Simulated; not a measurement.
# Local environments in C(111) slab, H on the bottom face (272 atoms)

The cell holds 272 atoms: 256 C and 16 H. Its edges and angles: a = 10.089 Å, b = 10.089 Å, c = 26.021 Å, α = 90.0°, β = 90.0°, γ = 120.0°. It derives from C (diamond-structure). Diamond-structure C (a = 3.567 Å), (111) slab of 16 atomic planes, 4 x 4 surface cells, H on the broken bonds of the bottom face, 10 Å of vacuum; displaced by a Gaussian of 0.02 Å. Regions: slab, 256 atoms (256 C); hydrogen, 16 atoms (16 H). Vacuum lies along c.

Method: Kohn-Sham DFT, PBE+D4, PAW (set soft_2), plane waves (cutoff 420 eV, k-mesh 2×2×1, fermi-dirac smearing of 0.05 eV), at the geometry as built.

The whole cell was solved; only parts of it are printed.

Local excerpt of 22 atoms (numbers count through the whole input) about C223, which has 3 bonded neighbours where the commonest count for C is 4; x, y, z are measured from there.

| atom | x | y | z | distance (Å) | bonds | Löwdin charge (e) | Fx | Fy | Fz (eV/Å) |
| --- | --- | --- | --- | --- | --- | --- | --- | --- | --- |
| C223 | 0.00 | 0.00 | 0.00 | 0.00 | 3 | -0.01 | -1.05 | -0.64 | -3.84 |
| C224 | 1.25 | 0.69 | -0.52 | 1.52 | 4 | 0.01 | -0.54 | 1.03 | 3.78 |
| C176 | -1.32 | 0.72 | -0.49 | 1.58 | 4 | 0.00 | 0.90 | 0.13 | 4.31 |
| C48 | -0.04 | -1.49 | -0.55 | 1.59 | 4 | 0.00 | 0.26 | 1.16 | 5.59 |
| C255 | 2.47 | -0.01 | -0.02 | 2.47 | 3 | 0.03 | 1.42 | -0.36 | -4.12 |
| C95 | 1.23 | -2.16 | 0.00 | 2.49 | 3 | -0.01 | -0.26 | -1.05 | -3.93 |
| C239 | 1.23 | 2.18 | -0.02 | 2.50 | 3 | 0.02 | 0.34 | -0.05 | -4.05 |
| C45 | 0.00 | -1.47 | -2.04 | 2.52 | 4 | 0.04 | -1.53 | 0.27 | -1.71 |
| C191 | -1.31 | 2.17 | 0.00 | 2.54 | 3 | 0.01 | 0.90 | -0.05 | -3.81 |
| C221 | 1.26 | 0.70 | -2.10 | 2.55 | 4 | 0.05 | -0.80 | 0.53 | -0.06 |
| C175 | -2.56 | 0.00 | -0.02 | 2.56 | 3 | 0.04 | -0.25 | -0.42 | -4.42 |
| C173 | -1.32 | 0.72 | -2.09 | 2.57 | 4 | 0.06 | 1.46 | 0.33 | 0.24 |
| C47 | -1.34 | -2.20 | -0.03 | 2.58 | 3 | 0.01 | 0.81 | 0.23 | -4.23 |
| C192 | -0.04 | 2.90 | -0.53 | 2.95 | 4 | 0.01 | 0.19 | -0.30 | 5.04 |
| C96 | 2.49 | -1.48 | -0.52 | 2.95 | 4 | 0.01 | -0.12 | 0.57 | 4.78 |
| C46 | -1.28 | -0.71 | -2.57 | 2.95 | 4 | 0.02 | 0.35 | -1.15 | -0.94 |
| C222 | -0.02 | 1.45 | -2.58 | 2.96 | 4 | 0.01 | -0.12 | -0.52 | 0.21 |
| C94 | 1.23 | -0.75 | -2.59 | 2.96 | 4 | 0.02 | 0.62 | -0.17 | 0.41 |
| C16 | -2.57 | -1.46 | -0.55 | 3.00 | 4 | 0.00 | 0.16 | -0.04 | 4.47 |
| C189 | -0.02 | 2.89 | -2.03 | 3.54 | 4 | 0.04 | -0.09 | -0.07 | -2.33 |
| C93 | 2.48 | -1.48 | -2.09 | 3.57 | 4 | 0.05 | 0.91 | 0.42 | 0.32 |
| C13 | -2.52 | -1.44 | -2.12 | 3.60 | 4 | 0.04 | -0.66 | -0.64 | 0.74 |

The column of bonds counts only the pairs C-C within 1.85 Å, C-H within 1.34 Å; other neighbours, such as metal atoms beside each other in a compound, aren't counted, and periodic images can show an atom twice.

The surroundings of C48, which bears the longest force among the free atoms, nearest first, numbered as they follow in the input and with coordinates relative to it.

| atom | x | y | z | distance (Å) | bonds | Löwdin charge (e) | Fx | Fy | Fz (eV/Å) |
| --- | --- | --- | --- | --- | --- | --- | --- | --- | --- |
| C48 | 0.00 | 0.00 | 0.00 | 0.00 | 4 | 0.00 | 0.26 | 1.16 | 5.59 |
| C45 | 0.04 | 0.02 | -1.49 | 1.49 | 4 | 0.04 | -1.53 | 0.27 | -1.71 |
| C95 | 1.28 | -0.67 | 0.55 | 1.54 | 3 | -0.01 | -0.26 | -1.05 | -3.93 |
| C47 | -1.29 | -0.71 | 0.52 | 1.56 | 3 | 0.01 | 0.81 | 0.23 | -4.23 |
| C223 | 0.04 | 1.49 | 0.55 | 1.59 | 3 | -0.01 | -1.05 | -0.64 | -3.84 |
| C78 | -0.01 | -1.42 | -2.03 | 2.47 | 4 | 0.02 | 0.76 | -0.32 | -0.51 |
| C32 | -1.25 | -2.14 | 0.00 | 2.47 | 4 | 0.00 | -0.30 | -0.86 | 4.79 |
| C46 | -1.24 | 0.79 | -2.02 | 2.49 | 4 | 0.02 | 0.35 | -1.15 | -0.94 |
| C80 | 1.27 | -2.15 | 0.00 | 2.50 | 4 | 0.00 | 0.41 | -0.19 | 5.09 |
| C94 | 1.27 | 0.75 | -2.04 | 2.52 | 4 | 0.02 | 0.62 | -0.17 | 0.41 |
| C16 | -2.52 | 0.04 | 0.00 | 2.53 | 4 | 0.00 | 0.16 | -0.04 | 4.47 |
| C224 | 1.29 | 2.18 | 0.03 | 2.54 | 4 | 0.01 | -0.54 | 1.03 | 3.78 |
| C96 | 2.54 | 0.01 | 0.03 | 2.54 | 4 | 0.01 | -0.12 | 0.57 | 4.78 |
| C176 | -1.28 | 2.21 | 0.06 | 2.56 | 4 | 0.00 | 0.90 | 0.13 | 4.31 |
| C79 | 0.04 | -2.86 | 0.53 | 2.91 | 3 | 0.03 | -0.84 | 0.18 | -4.29 |
| C77 | 1.24 | -2.17 | -1.53 | 2.93 | 4 | 0.04 | 1.12 | 0.61 | -0.16 |
| C13 | -2.48 | 0.05 | -1.57 | 2.94 | 4 | 0.04 | -0.66 | -0.64 | 0.74 |
| C29 | -1.25 | -2.17 | -1.57 | 2.95 | 4 | 0.04 | -0.30 | 1.03 | 0.55 |
| C93 | 2.52 | 0.01 | -1.54 | 2.96 | 4 | 0.05 | 0.91 | 0.42 | 0.32 |
| C255 | 2.51 | 1.48 | 0.53 | 2.96 | 3 | 0.03 | 1.42 | -0.36 | -4.12 |
| C175 | -2.52 | 1.49 | 0.53 | 2.98 | 3 | 0.04 | -0.25 | -0.42 | -4.42 |
| C173 | -1.28 | 2.22 | -1.54 | 2.99 | 4 | 0.06 | 1.46 | 0.33 | 0.24 |
| C221 | 1.31 | 2.19 | -1.55 | 2.99 | 4 | 0.05 | -0.80 | 0.53 | -0.06 |
| C142 | 2.53 | -1.43 | -1.99 | 3.52 | 4 | 0.02 | 0.00 | -0.68 | -1.73 |
| C30 | -2.51 | -1.43 | -2.03 | 3.53 | 4 | 0.02 | 0.02 | 0.23 | -0.36 |
| C222 | 0.02 | 2.95 | -2.03 | 3.58 | 4 | 0.01 | -0.12 | -0.52 | 0.21 |
| C75 | 0.00 | -1.41 | -3.56 | 3.83 | 4 | 0.02 | 0.65 | -0.64 | -1.23 |
| C91 | 1.29 | 0.75 | -3.56 | 3.86 | 4 | 0.02 | -0.20 | -0.07 | -1.65 |
| C15 | -3.77 | -0.71 | 0.53 | 3.88 | 3 | 0.02 | -0.01 | 0.60 | -4.18 |
| C43 | -1.23 | 0.74 | -3.61 | 3.88 | 4 | 0.02 | -0.37 | 1.05 | 1.15 |
| C143 | 2.55 | -2.90 | 0.54 | 3.89 | 3 | -0.01 | -0.12 | 0.75 | -3.95 |
| C31 | -2.55 | -2.90 | 0.55 | 3.89 | 3 | -0.01 | 1.05 | 0.45 | -4.09 |
| C159 | 3.80 | -0.71 | 0.51 | 3.90 | 3 | 0.05 | -0.08 | 0.90 | -4.34 |
| C191 | -1.27 | 3.67 | 0.55 | 3.92 | 3 | 0.01 | 0.90 | -0.05 | -3.81 |
| C239 | 1.27 | 3.67 | 0.53 | 3.92 | 3 | 0.02 | 0.34 | -0.05 | -4.05 |

The column of bonds counts only the pairs C-C within 1.85 Å, C-H within 1.34 Å; other neighbours, such as metal atoms beside each other in a compound, aren't counted, and periodic images can show an atom twice.

Local excerpt of 38 atoms (numbers count through the whole input) about C2, whose charge lies farthest from its element's mean; x, y, z are measured from there.

| atom | x | y | z | distance (Å) | bonds | Löwdin charge (e) | Fx | Fy | Fz (eV/Å) |
| --- | --- | --- | --- | --- | --- | --- | --- | --- | --- |
| C2 | 0.00 | 0.00 | 0.00 | 0.00 | 4 | -0.15 | 0.59 | -0.47 | 4.78 |
| H257 | 0.00 | -0.01 | -1.03 | 1.03 | 1 | 0.19 | 0.01 | 0.00 | -2.56 |
| C97 | 0.01 | 1.45 | 0.55 | 1.55 | 4 | 0.04 | -0.11 | -0.37 | -0.55 |
| C145 | -1.24 | -0.75 | 0.56 | 1.56 | 4 | 0.04 | -0.76 | 0.79 | -1.89 |
| C1 | 1.29 | -0.74 | 0.56 | 1.59 | 4 | 0.03 | -1.01 | 0.31 | -1.15 |
| C98 | -1.25 | 2.16 | 0.05 | 2.49 | 4 | -0.14 | -0.30 | 0.74 | 1.42 |
| C34 | 2.52 | 0.01 | 0.04 | 2.52 | 4 | -0.14 | 0.49 | -1.16 | 1.90 |
| C194 | -1.26 | -2.18 | 0.02 | 2.52 | 4 | -0.14 | -0.21 | -0.33 | 2.45 |
| C18 | 1.28 | -2.18 | 0.04 | 2.53 | 4 | -0.14 | -0.30 | -0.88 | 2.27 |
| C146 | -2.53 | -0.01 | 0.03 | 2.53 | 4 | -0.14 | 0.38 | -0.71 | 2.74 |
| C162 | 1.28 | 2.19 | 0.07 | 2.54 | 4 | -0.13 | -1.29 | -0.70 | 0.11 |
| C100 | 0.00 | 1.45 | 2.10 | 2.56 | 4 | 0.01 | -0.34 | -0.42 | 0.13 |
| C148 | -1.26 | -0.76 | 2.09 | 2.56 | 4 | 0.01 | 0.21 | 1.22 | 0.92 |
| C4 | 1.27 | -0.77 | 2.11 | 2.58 | 4 | 0.01 | -0.45 | 1.33 | 0.09 |
| H267 | 1.23 | 2.13 | -1.04 | 2.67 | 1 | 0.16 | 0.22 | 0.37 | 0.06 |
| H259 | 2.51 | -0.03 | -1.05 | 2.72 | 1 | 0.16 | 0.08 | 0.15 | -0.56 |
| H263 | -1.27 | 2.18 | -1.04 | 2.73 | 1 | 0.16 | -0.06 | -0.13 | -0.40 |
| H269 | -1.24 | -2.19 | -1.05 | 2.73 | 1 | 0.17 | -0.11 | 0.06 | -1.22 |
| H266 | -2.52 | 0.00 | -1.05 | 2.73 | 1 | 0.17 | -0.08 | 0.02 | -0.63 |
| H258 | 1.28 | -2.20 | -1.03 | 2.75 | 1 | 0.17 | 0.09 | 0.02 | -1.23 |
| C161 | 2.49 | 1.44 | 0.56 | 2.93 | 4 | 0.04 | 1.46 | -0.14 | -0.93 |
| C193 | -0.01 | -2.90 | 0.54 | 2.95 | 4 | 0.03 | 0.63 | -1.11 | -0.44 |
| C241 | -2.52 | 1.44 | 0.59 | 2.96 | 4 | 0.03 | -0.12 | -0.47 | -2.61 |
| C99 | -1.26 | 0.72 | 2.63 | 3.00 | 4 | 0.01 | 0.10 | -0.28 | -0.76 |
| C163 | 1.26 | 0.72 | 2.65 | 3.02 | 4 | 0.01 | -0.30 | -0.55 | -1.16 |
| C3 | -0.03 | -1.49 | 2.65 | 3.03 | 4 | 0.02 | 1.33 | -0.37 | -1.85 |
| C164 | 2.48 | 1.45 | 2.11 | 3.57 | 4 | 0.01 | 1.31 | -0.90 | -0.10 |
| C244 | -2.55 | 1.43 | 2.09 | 3.59 | 4 | 0.01 | 0.98 | 0.29 | 1.36 |
| C196 | -0.02 | -2.96 | 2.10 | 3.63 | 4 | 0.01 | 0.90 | 1.36 | -0.01 |
| C113 | 1.25 | 3.63 | 0.58 | 3.88 | 4 | 0.04 | 0.75 | 0.69 | -1.60 |
| C49 | -1.27 | 3.63 | 0.57 | 3.89 | 4 | 0.04 | 0.80 | -0.74 | -1.08 |
| C147 | -2.53 | -1.46 | 2.59 | 3.90 | 4 | 0.02 | 0.36 | -0.75 | 1.05 |
| C129 | -2.54 | -2.92 | 0.56 | 3.91 | 4 | 0.03 | 1.18 | -0.52 | -1.03 |
| C35 | 2.56 | -1.45 | 2.58 | 3.91 | 4 | 0.01 | -2.23 | -1.46 | 2.11 |
| C115 | -0.02 | 2.92 | 2.61 | 3.91 | 4 | 0.01 | 1.30 | -1.06 | 0.02 |
| C33 | 3.81 | -0.76 | 0.58 | 3.93 | 4 | 0.03 | -1.60 | 0.84 | -1.56 |
| C81 | -3.81 | -0.78 | 0.58 | 3.93 | 4 | 0.04 | 1.25 | 2.11 | -1.68 |
| C17 | 2.54 | -2.98 | 0.58 | 3.95 | 4 | 0.04 | -0.97 | 1.84 | -1.60 |

The column of bonds counts only the pairs C-C within 1.85 Å, C-H within 1.34 Å; other neighbours, such as metal atoms beside each other in a compound, aren't counted, and periodic images can show an atom twice.

A closer look about H260, picked at random: 23 atoms, nearest first, numbered in the order of the input, with positions taken from that point.

| atom | x | y | z | distance (Å) | bonds | Löwdin charge (e) | Fx | Fy | Fz (eV/Å) |
| --- | --- | --- | --- | --- | --- | --- | --- | --- | --- |
| H260 | 0.00 | 0.00 | 0.00 | 0.00 | 1 | 0.15 | -0.04 | -0.04 | 0.44 |
| C50 | 0.01 | 0.00 | 1.12 | 1.12 | 4 | -0.12 | -0.66 | -0.53 | 0.38 |
| C17 | 0.01 | 1.41 | 1.63 | 2.16 | 4 | 0.04 | -0.97 | 1.84 | -1.60 |
| C49 | 1.25 | -0.72 | 1.62 | 2.17 | 4 | 0.04 | 0.80 | -0.74 | -1.08 |
| C225 | -1.26 | -0.72 | 1.65 | 2.20 | 4 | 0.03 | -0.48 | -0.39 | -1.91 |
| H264 | 2.49 | -0.01 | 0.01 | 2.49 | 1 | 0.17 | 0.17 | 0.11 | -0.78 |
| H261 | 1.26 | 2.16 | 0.02 | 2.50 | 1 | 0.17 | -0.14 | 0.00 | -0.81 |
| H263 | 1.25 | -2.17 | 0.01 | 2.51 | 1 | 0.16 | -0.06 | -0.13 | -0.40 |
| H272 | -1.27 | -2.17 | 0.03 | 2.51 | 1 | 0.17 | 0.06 | -0.05 | -0.82 |
| H258 | -1.25 | 2.19 | 0.02 | 2.52 | 1 | 0.17 | 0.09 | 0.02 | -1.23 |
| H271 | -2.52 | -0.01 | -0.03 | 2.52 | 1 | 0.16 | 0.04 | -0.07 | -0.16 |
| C66 | 1.23 | 2.16 | 1.09 | 2.72 | 4 | -0.14 | 0.91 | 0.76 | 2.09 |
| C114 | 2.53 | 0.01 | 1.09 | 2.75 | 4 | -0.14 | -0.66 | -0.17 | 2.20 |
| C18 | -1.25 | 2.20 | 1.09 | 2.75 | 4 | -0.14 | -0.30 | -0.88 | 2.27 |
| C226 | -2.54 | 0.00 | 1.07 | 2.76 | 4 | -0.14 | 0.21 | 0.03 | 1.78 |
| C98 | 1.26 | -2.19 | 1.10 | 2.76 | 4 | -0.14 | -0.30 | 0.74 | 1.42 |
| C242 | -1.27 | -2.21 | 1.10 | 2.78 | 4 | -0.14 | 0.45 | 1.59 | 2.07 |
| C65 | 2.50 | 1.48 | 1.62 | 3.32 | 4 | 0.04 | 1.05 | -0.71 | -1.59 |
| C193 | -2.54 | 1.48 | 1.59 | 3.34 | 4 | 0.03 | 0.63 | -1.11 | -0.44 |
| C241 | -0.01 | -2.91 | 1.64 | 3.34 | 4 | 0.03 | -0.12 | -0.47 | -2.61 |
| C20 | -0.02 | 1.47 | 3.14 | 3.47 | 4 | 0.01 | 0.98 | -0.89 | 0.71 |
| C52 | 1.28 | -0.76 | 3.14 | 3.48 | 4 | 0.01 | -1.12 | 1.71 | 0.02 |
| C228 | -1.28 | -0.72 | 3.20 | 3.52 | 4 | 0.02 | 0.83 | -0.03 | -1.37 |

The column of bonds counts only the pairs C-C within 1.85 Å, C-H within 1.34 Å; other neighbours, such as metal atoms beside each other in a compound, aren't counted, and periodic images can show an atom twice.

Neighbours are counted within 1.85 Å (C-C), 1.34 Å (C-H).

Length of the force by element and coordination:

| element | coordination | atoms | mean length of the force (eV/Å) | spread | least | most |
| --- | --- | --- | --- | --- | --- | --- |
| C | all | 256 | 2.00 | 1.16 | 0.147 | 5.71 |
| C | 3 | 16 | 4.19 | 0.174 | 3.91 | 4.44 |
| C | 4 | 240 | 1.86 | 1.04 | 0.147 | 5.71 |
| H | all | 16 | 0.856 | 0.604 | 0.176 | 2.56 |

Löwdin charges by element and coordination (they lack the spilled electrons, 0.017 e an atom on average):

| element | coordination | atoms | mean charge (e) | spread | least | most |
| --- | --- | --- | --- | --- | --- | --- |
| C | all | 256 | 0.0075 | 0.0393 | -0.154 | 0.0651 |
| C | 3 | 16 | 0.0087 | 0.0227 | -0.0445 | 0.0482 |
| C | 4 | 240 | 0.0075 | 0.0401 | -0.154 | 0.0651 |
| H | all | 16 | 0.166 | 0.0089 | 0.152 | 0.186 |

The slab bears a dipole and has periodic images along its normal, so a spurious field crosses the vacuum. The main run has no spin polarisation, so any moments at edges, vacancies or dangling bonds can't form in it. The Löwdin charges lack the electrons that the projection spills, 0.017 e an atom on average.

The run (SCF and DOS, PBE+D4, HC16, 272 atoms, k-mesh 2×2×1, cutoff 420 eV) took 9.7 min on 8 threads of Arm Neoverse V1, shared host.

[Hosts, paths, dates, database ids (printed as entryN), source tags and the programs' standing remarks are cut or masked in the printed files.]
